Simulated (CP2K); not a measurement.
# Near-edge X-ray absorption of 2-formylimidazole by TDDFT

Where do the core excitations of 2-formylimidazole lie (C K edge), and which settings decide that?

Program: CP2K 2026.2. Level of theory: linear-response TDDFT with core-valence separation, all-electron GAPW. Results are calculated unless marked as measured.

## Step 1: Starting point

Bond lengths: O1–C2 1.229 Å, C2–C3 1.446 Å, C3–N4 1.320 Å, N4–C5 1.370 Å, C5–C6 1.373 Å, C3–N7 1.376 Å, C6–N7 1.367 Å, C2–H8 1.103 Å, C5–H9 1.083 Å, C6–H10 1.081 Å, N7–H11 1.011 Å. Angles: O1–C2–C3 126.9°, O1–C2–H8 118.8°, C3–C2–H8 114.3°, C2–C3–N4 124.7°, C2–C3–N7 125.2°, N4–C3–N7 110.1°, C3–N4–C5 106.1°, N4–C5–C6 110.6°, N4–C5–H9 121.3°, C6–C5–H9 128.1°, C5–C6–N7 105.0°, C5–C6–H10 132.4°, N7–C6–H10 122.5°, C3–N7–C6 108.1°.

## Step 2: Relaxing the start structure

The start structure is a rough guess, built from the bonding pattern.

run.inp reads:

```
&GLOBAL
  PROJECT mol
  RUN_TYPE GEO_OPT
  PRINT_LEVEL LOW
  PREFERRED_DIAG_LIBRARY SCALAPACK
&END GLOBAL
&MOTION
  &GEO_OPT
    OPTIMIZER BFGS
    MAX_ITER 60
    MAX_FORCE 6.0E-4
    MAX_DR 6.0E-3
    RMS_DR 3.0E-3
  &END GEO_OPT
&END MOTION
&FORCE_EVAL
  &DFT
    BASIS_SET_FILE_NAME BASIS_MOLOPT_UZH
    POTENTIAL_FILE_NAME POTENTIAL_UZH
    CHARGE 0
    &MGRID
      CUTOFF 320
      REL_CUTOFF 40
    &END MGRID
    &SCF
      EPS_SCF 1.0E-6
      MAX_SCF 60
    &END SCF
    &XC
      &XC_FUNCTIONAL PBE
      &END XC_FUNCTIONAL
    &END XC
  &END DFT
  &SUBSYS
    &CELL
      ABC 13 13 13
      PERIODIC XYZ
    &END CELL
    &TOPOLOGY
      &CENTER_COORDINATES
      &END CENTER_COORDINATES
    &END TOPOLOGY
    &COORD
      O    -2.815000    1.036200    0.289400
      C    -2.034100    0.099200    0.141500
      C    -0.592300    0.176000    0.056500
      N     0.106800    1.293900    0.127900
      C     1.421600    0.929500    0.005200
      C     1.534100   -0.430700   -0.143800
      N     0.249800   -0.898900   -0.109700
      H    -2.439600   -0.923800    0.061100
      H     2.213900    1.667000    0.030900
      H     2.387400   -1.082500   -0.266700
      H    -0.032500   -1.865800   -0.192200
    &END COORD
    &KIND O
      BASIS_SET TZV2P-MOLOPT-PBE-GTH-q6
      POTENTIAL GTH-PBE-q6
    &END KIND
    &KIND C
      BASIS_SET TZV2P-MOLOPT-PBE-GTH-q4
      POTENTIAL GTH-PBE-q4
    &END KIND
    &KIND N
      BASIS_SET TZV2P-MOLOPT-PBE-GTH-q5
      POTENTIAL GTH-PBE-q5
    &END KIND
    &KIND H
      BASIS_SET TZV2P-MOLOPT-PBE-GTH-q1
      POTENTIAL GTH-PBE-q1
    &END KIND
  &END SUBSYS
&END FORCE_EVAL
```

Command:

```sh
> OMP_NUM_THREADS=2 cp2k.psmp -i run.inp -o run.out
```

Numbers of over 12 decimals in the logs are rounded to 6 here.

The program printed:

```text
 [... set-up and first SCF ...]
    22 DIIS/Diag.  0.53E-06    1.1     0.00000074       -61.0174505664  2.84E-14
  *** SCF run converged in    22 steps ***
  Electronic density on regular grids:        -35.9999999899        0.0000000101
  Core density on regular grids:               35.9999999979       -0.0000000021
  Total charge density on r-space grids:        0.0000000080
  Total charge density g-space grids:           0.0000000080
  Overlap energy of the core charge distribution:               2.07907e-06
[...]
Total charge density on r-space grids:        0.0000000579
  Total charge density g-space grids:           0.0000000579
  Overlap energy of the core charge distribution:               1.74191e-06
  Self energy of the core charge distribution:               -150.188770
  Core Hamiltonian energy:                                     45.048196
  Hartree energy:                                              61.017070
  Exchange-correlation energy:                                -16.896471
  Total energy:                                               -61.019973
 ENERGY| Total FORCE_EVAL ( QS ) energy [hartree]            -61.019973
```

It took 4.4 min on 2 threads of Arm Neoverse V2, shared host; peak memory 1.2 GiB.

The optimisation converged. Bond lengths (Å): O1–C2 1.226, C2–C3 1.464, C3–N4 1.334, C3–N7 1.387, N4–C5 1.364, C5–C6 1.391, C6–N7 1.366, C–H 1.084 to 1.122, N–H 1.016.

## Step 3: C K edge, PBEh(45%), aug-cc-pVDZ

One atom of each bonding pattern is excited: C2 (bonded to C, O and H), C3 (bonded to C and 2 N), C5 (bonded to C, N and H) and C6 (bonded to C, N and H).

run.inp reads:

```
&GLOBAL
  PROJECT mol
  RUN_TYPE ENERGY
  PRINT_LEVEL LOW
  PREFERRED_DIAG_LIBRARY SCALAPACK
&END GLOBAL
&FORCE_EVAL
  &DFT
    BASIS_SET_FILE_NAME EMSL_BASIS_SETS
    POTENTIAL_FILE_NAME POTENTIAL
    AUTO_BASIS RI_XAS MEDIUM
    CHARGE 0
    &MGRID
      CUTOFF 300
      REL_CUTOFF 50
      NGRIDS 5
    &END MGRID
    &QS
      METHOD GAPW
    &END QS
    &POISSON
      PERIODIC NONE
      PSOLVER WAVELET
    &END POISSON
    &SCF
      SCF_GUESS ATOMIC
      EPS_SCF 1.0E-07
      MAX_SCF 60
    &END SCF
    &XC
      &XC_FUNCTIONAL
        &HYB_GGA_XC_PBEH
          _BETA 0.45
        &END HYB_GGA_XC_PBEH
      &END XC_FUNCTIONAL
      &HF
        FRACTION 0.45
        &MEMORY
          MAX_MEMORY 4800
        &END MEMORY
      &END HF
    &END XC
    &XAS_TDP
      &DONOR_STATES
        DEFINE_EXCITED BY_INDEX
        ATOM_LIST 2 3 5 6
        STATE_TYPES 1s 1s 1s 1s
        N_SEARCH 7
        LOCALIZE
      &END DONOR_STATES
      TAMM_DANCOFF T
      N_EXCITED 30
      GRID C 150 200
      &KERNEL
        RI_REGION 3
        &XC_FUNCTIONAL
          &HYB_GGA_XC_PBEH
            _BETA 0.45
          &END HYB_GGA_XC_PBEH
        &END XC_FUNCTIONAL
        &EXACT_EXCHANGE
          FRACTION 0.45
        &END EXACT_EXCHANGE
      &END KERNEL
    &END XAS_TDP
    &LOCALIZE
    &END LOCALIZE
  &END DFT
  &SUBSYS
    &CELL
      ABC 14 14 14
      PERIODIC NONE
    &END CELL
    &TOPOLOGY
      &CENTER_COORDINATES
      &END CENTER_COORDINATES
    &END TOPOLOGY
    &COORD
      O    -2.829272    1.054694    0.274801
      C    -2.043792    0.123292    0.138974
      C    -0.586716    0.236108    0.054831
      N     0.161722    1.340026    0.096653
      C     1.454242    0.918487   -0.018010
      C     1.514917   -0.466246   -0.132915
      N     0.215759   -0.886722   -0.085515
      H    -2.413082   -0.934084    0.068348
      H     2.284055    1.618779   -0.014055
      H     2.345258   -1.154835   -0.238846
      H    -0.103092   -1.849498   -0.144266
    &END COORD
    &KIND O
      BASIS_SET aug-cc-pVDZ
      POTENTIAL ALL
    &END KIND
    &KIND C
      BASIS_SET aug-cc-pVDZ
      POTENTIAL ALL
    &END KIND
    &KIND N
      BASIS_SET aug-cc-pVDZ
      POTENTIAL ALL
    &END KIND
    &KIND H
      BASIS_SET aug-cc-pVDZ
      POTENTIAL ALL
    &END KIND
  &END SUBSYS
&END FORCE_EVAL
```

The program printed:

```text
[banner, memory and clock lines left out]
 [... set-up lines ...]
 [... banner ...]
 TOTAL NUMBERS AND MAXIMUM NUMBERS
  Total number of            - Atomic kinds:                                   4
                             - Atoms:                                         11
                             - Shell sets:                                    76
                             - Shells:                                        83
                             - Primitive Cartesian functions:                147
                             - Cartesian basis functions:                    211
                             - Spherical basis functions:                    197
  Maximum angular momentum of the orbital basis functions:                     2
 SCF PARAMETERS         Density guess:                                    ATOMIC
                        max_scf:                                              60
                        max_scf_history:                                       0
                        max_diis:                                              4
                        eps_scf:                                        1.00E-07
                        eps_scf_history:                                0.00E+00
                        eps_diis:                                       1.00E-01
                        eps_eigval:                                     1.00E-05
                        level_shift [a.u.]:                             0.000000
                        Mixing method:                           DIRECT_P_MIXING
                        No outer SCF
 Extrapolation method: initial_guess
 Number of electrons:                                                         50
 Number of occupied orbitals:                                                 25
 Number of molecular orbitals:                                                25
 Number of orbital functions:                                                197
 Number of independent orbital functions:                                    197
 SCF WAVEFUNCTION OPTIMIZATION
  Step     Update method      Time    Convergence         Total energy    Change
     1 P_Mix/Diag. 0.40E+00   15.5     1.26198460      -341.3683964607 -3.41E+02
     2 P_Mix/Diag. 0.40E+00    3.3     0.82494388      -340.2571082820  1.11E+00
     3 P_Mix/Diag. 0.40E+00    3.2     0.45808645      -339.7472849491  5.10E-01
     4 P_Mix/Diag. 0.40E+00    3.2     0.26366605      -339.5000669664  2.47E-01
     5 P_Mix/Diag. 0.40E+00    3.2     0.14935710      -339.3735535158  1.27E-01
     6 P_Mix/Diag. 0.40E+00    3.3     0.08407611      -339.3057661677  6.78E-02
     7 DIIS/Diag.  0.30E-02    3.4     0.04915458      -339.2681287610  3.76E-02
     8 DIIS/Diag.  0.10E-02    3.3     0.00023592      -339.2162869572  5.18E-02
     9 DIIS/Diag.  0.14E-02    3.3     0.00094349      -339.2162861419  8.15E-07
    10 DIIS/Diag.  0.29E-02    3.3     0.00335957      -339.2162804839  5.66E-06
    11 DIIS/Diag.  0.98E-03    3.3     0.00048124      -339.2162902707 -9.79E-06
    12 DIIS/Diag.  0.25E-03    3.3     0.00020909      -339.2162906752 -4.04E-07
    13 DIIS/Diag.  0.89E-04    3.3     0.00006803      -339.2162907305 -5.53E-08
    14 DIIS/Diag.  0.38E-04    3.3     0.00004300      -339.2162907388 -8.30E-09
    15 DIIS/Diag.  0.57E-05    3.3     0.00000444      -339.2162907419 -3.09E-09
    16 DIIS/Diag.  0.62E-05    3.2     0.00000267      -339.2162907419 -2.30E-11
    17 DIIS/Diag.  0.30E-05    3.2     0.00000167      -339.2162907420 -3.22E-11
    18 DIIS/Diag.  0.20E-05    3.2     0.00000072      -339.2162907420 -4.15E-12
    19 DIIS/Diag.  0.55E-06    3.3     0.00000037      -339.2162907420 -2.05E-12
    20 DIIS/Diag.  0.24E-06    3.2     0.00000018      -339.2162907420 -1.14E-13
    21 DIIS/Diag.  0.13E-06    3.2     0.00000007      -339.2162907420 -8.53E-13
  *** SCF run converged in    21 steps ***
  Electronic density on regular grids:        -36.9674562846       13.0325437154
  Core density on regular grids:               50.0000000000       -0.0000000000
  Hard and soft densities (Lebedev):         -247.4286334345     -234.3960892423
  Total Rho_soft + Rho1_hard - Rho1_soft      -50.0000004768
  Total charge density (r-space):              -0.0000004768
  Total Rho_soft + Rho0_soft (g-space):        -0.0000005519
  Overlap energy of the core charge distribution:               6.40655e-06
  Self energy of the core charge distribution:               -290.602156
  Core Hamiltonian energy:                                    -48.855410
  Hartree energy:                                             104.005455
  Exchange-correlation energy:                                -10.344897
  Hartree-Fock Exchange energy:                               -19.579237
  GAPW| Exc from hard and soft atomic rho1:                   -15.238885
  GAPW| local Eh = 1 center integrals:                        -58.601167
  Total energy:                                              -339.216291
  !===========================================================================!
  !                              XAS TDP                                      !
  !    Starting TDDFPT driven X-rays absorption spectroscopy calculations     !
  !===========================================================================!
  # Create and initialize the XAS_TDP environment
 LOCALIZE| The spread relative to a set of orbitals is computed
 LOCALIZE| Orbitals to be localized: Those with index between          1 and        7
 LOCALIZE| Spread defined by the Berry phase operator
 LOCALIZE| Optimal unitary transformation generated by Jacobi algorithm
  XAS_TDP| Reference calculation: Restricted Closed-Shell Kohn-Sham
  XAS_TDP| Tamm-Dancoff Approximation (TDA): On
  XAS_TDP| Transition Dipole Representation: VELOCITY
  XAS_TDP| EPS_PGF_XAS: 1.0E-05 (= EPS_PGF_ORB)
  XAS_TDP| EPS_FILTER: 1.0E-10
  XAS_TDP| Radial Grid(s) Info: Kind,  na,  nr
                                   C, 150, 200
  XAS_TDP| RI Region's Radius:  3.00 Ang
  XAS_TDP| XC Kernel Functional(s) used for the kernel:
 [... set-up lines ...]
  XAS_TDP| Exact Exchange Kernel: Yes
  EXACT_EXCHANGE| Scale: 0.450
  EXACT_EXCHANGE| Potential : Coulomb
  EXACT_EXCHANGE| EPS_SCREENING: 1.0E-08
  XAS_TDP| Overlap matrix occupation:  1.00
  # Localizing core orbitals for better identification
    Spread Functional     sum_in -w_i ln(|z_in|^2)    sum_in w_i(1-|z_in|^2)
                          sum_in w_i(1-|z_in|^2)/n
    Initial Spread (Berry) :                 0.5938531380        0.5933584960
                                             0.0847654994
    Localization by iterative Jacobi rotation
    Localization  for spin   1 converged in      2 iterations
    Spread Functional     sum_in -w_i ln(|z_in|^2)    sum_in w_i(1-|z_in|^2)
                          sum_in w_i(1-|z_in|^2)/n
    Total Spread (Berry) :                   0.5890186472        0.5885331680
                                             0.0840761669
  # Diagonalize localized MOs wrt the KS matrix in the subspace of each excited
    atom for better donor state identification.
  # Assign the relevant subset of the    7  lowest energy MOs to excited atoms
                    Associated    Associated        Distance to   MO spread (Ang^2)
  Spin  MO index    atom index     atom kind    MO center (Ang)   -w_i ln(|z_ij|^2)
     1         4             2             C          7.275E-05           2.756E-02
     1         5             3             C          8.672E-05           2.757E-02
     1         6             6             C          1.082E-04           2.757E-02
     1         7             5             C          5.808E-05           2.757E-02
  # Integrating the xc kernel on the atomic grids ...
      Excited atom, natoms in RI_REGION:
                 2                    7
                 3                    9
                 5                    7
                 6                    8
  # Computing the RI 3-center Coulomb integrals ...
  # Computing the RI 3-center Exchange integrals for batch    1(/   2) of 2 atoms of kind: C
  # Start of calculations for donor state of type 1s for atom   3 of kind C
    The following localized MO(s) have been associated with the donor state(s)
    based on the overlap with the components of a minimal STO basis:
                                             Spin   MO index     overlap(sum)
                                                1          5          0.99481
    The next best overlap for spin 1 is 0.00000 for MO with index    1
    Mulliken population analysis retricted to the associated MO(s) yields:
                                                  Spin  MO index     charge
                                                     1         5      0.995
    Calculations done:
    First singlet XAS excitation energy (eV):                282.426665
  # Start of calculations for donor state of type 1s for atom   5 of kind C
    The following localized MO(s) have been associated with the donor state(s)
    based on the overlap with the components of a minimal STO basis:
                                             Spin   MO index     overlap(sum)
                                                1          7          0.98969
    The next best overlap for spin 1 is 0.00000 for MO with index    1
    Mulliken population analysis retricted to the associated MO(s) yields:
                                                  Spin  MO index     charge
                                                     1         7      0.989
    Calculations done:
    First singlet XAS excitation energy (eV):                282.505714
  # Computing the RI 3-center Exchange integrals for batch    2(/   2) of 2 atoms of kind: C
  # Start of calculations for donor state of type 1s for atom   2 of kind C
    The following localized MO(s) have been associated with the donor state(s)
    based on the overlap with the components of a minimal STO basis:
                                             Spin   MO index     overlap(sum)
                                                1          4          0.99567
    The next best overlap for spin 1 is 0.00000 for MO with index    1
    Mulliken population analysis retricted to the associated MO(s) yields:
                                                  Spin  MO index     charge
                                                     1         4      0.996
    Calculations done:
    First singlet XAS excitation energy (eV):                281.629085
  # Start of calculations for donor state of type 1s for atom   6 of kind C
    The following localized MO(s) have been associated with the donor state(s)
    based on the overlap with the components of a minimal STO basis:
                                             Spin   MO index     overlap(sum)
                                                1          6          0.99021
    The next best overlap for spin 1 is 0.00000 for MO with index    1
    Mulliken population analysis retricted to the associated MO(s) yields:
                                                  Spin  MO index     charge
                                                     1         6      0.990
    Calculations done:
    First singlet XAS excitation energy (eV):                282.240306
  !===========================================================================!
  !     End of TDDFPT driven X-rays absorption spectroscopy calculations      !
  !===========================================================================!
 ENERGY| Total FORCE_EVAL ( QS ) energy [hartree]           -339.216291
```

Run time: 99 s. Hardware: 2 threads; peak memory 2.4 GiB.

197 basis functions. The leading line of an atom is its first one with 35 % of the strongest within 2.5 eV of its lowest line over the strength cut. The first lines with a strength over 0.0015, states within 0.01 eV together:

```
                     atom  energy (eV)  states  strength, one atom
C2 (bonded to C, O and H)       281.63       1              0.0593
                                286.38       1              0.0152
                                287.32       1              0.0080
                                287.59       1              0.0051
                                288.36       1              0.0069
                                288.48       1              0.0052
                                288.71       1              0.0020
 C3 (bonded to C and 2 N)       282.43       1              0.0274
                                285.23       1              0.0337
                                286.77       1              0.0037
                                286.97       1              0.0051
                                287.14       1              0.0030
                                287.49       1              0.0093
                                288.34       1              0.0021
C5 (bonded to C, N and H)       282.51       1              0.0513
                                283.15       1              0.0052
                                285.02       1              0.0059
                                285.45       1              0.0047
                                286.06       1              0.0024
                                286.44       1              0.0033
                                286.47       1              0.0021
C6 (bonded to C, N and H)       282.24       1              0.0476
                                284.79       1              0.0079
                                285.00       1              0.0116
                                285.92       1              0.0040
                                286.62       1              0.0018
                                286.84       1              0.0034
                                287.08       1              0.0019
```

On this uncorrected scale the thresholds (GW2X ionisation energy less its shift, from the run below) lie at C2 288.9, C3 288.1, C5 287.0 and C6 287.6 eV; lines above them are discretised continuum.

Broadened with Gaussians of full width 0.5 eV, alike atoms added (oscillator strength per eV; rows of zeros left out):

```
E (eV)    sum     C2     C3     C5
281.00  0.001  0.001  0.000  0.000
281.25  0.023  0.023  0.000  0.000
281.50  0.092  0.092  0.000  0.000
281.75  0.101  0.094  0.000  0.000
282.00  0.085  0.025  0.007  0.006
282.25  0.173  0.002  0.036  0.047
282.50  0.186  0.000  0.048  0.096
282.75  0.073  0.000  0.016  0.052
283.00  0.016  0.000  0.001  0.014
283.25  0.009  0.000  0.000  0.009
283.50  0.003  0.000  0.000  0.003
284.25  0.001  0.000  0.000  0.000
284.50  0.008  0.000  0.000  0.001
284.75  0.035  0.000  0.005  0.005
285.00  0.078  0.000  0.035  0.012
285.25  0.087  0.000  0.063  0.012
285.50  0.041  0.000  0.029  0.010
285.75  0.015  0.000  0.004  0.005
286.00  0.019  0.006  0.001  0.006
286.25  0.037  0.024  0.001  0.009
286.50  0.044  0.024  0.004  0.011
286.75  0.035  0.007  0.014  0.005
287.00  0.040  0.005  0.019  0.004
287.25  0.051  0.017  0.019  0.005
287.50  0.066  0.020  0.020  0.011
287.75  0.073  0.011  0.010  0.032
288.00  0.072  0.008  0.004  0.031
288.25  0.077  0.019  0.013  0.014
288.50  0.086  0.023  0.038  0.012
288.75  0.082  0.011  0.039  0.025
289.00  0.075  0.005  0.024  0.031
289.25  0.082  0.011  0.017  0.020
289.50  0.064  0.015  0.009  0.008
289.75  0.036  0.010  0.008  0.004
290.00  0.038  0.007  0.014  0.012
290.25  0.050  0.005  0.025  0.015
290.50  0.043  0.003  0.021  0.011
290.75  0.027  0.004  0.008  0.011
291.00  0.029  0.011  0.006  0.007
291.25  0.037  0.016  0.009  0.007
```

(Continued in part 2 of 2.)

[Banner, clock and machine lines of the logs are left out without a mark of their own.]

[Logs are printed without paths, hosts, clocks, repeated set-up lines and the standing remarks that a program may print on its own settings, such as how far it seeks lower states.]

[Hosts, paths, dates, database ids (printed as entryN), source tags and the programs' standing remarks are cut or masked in the printed files.]
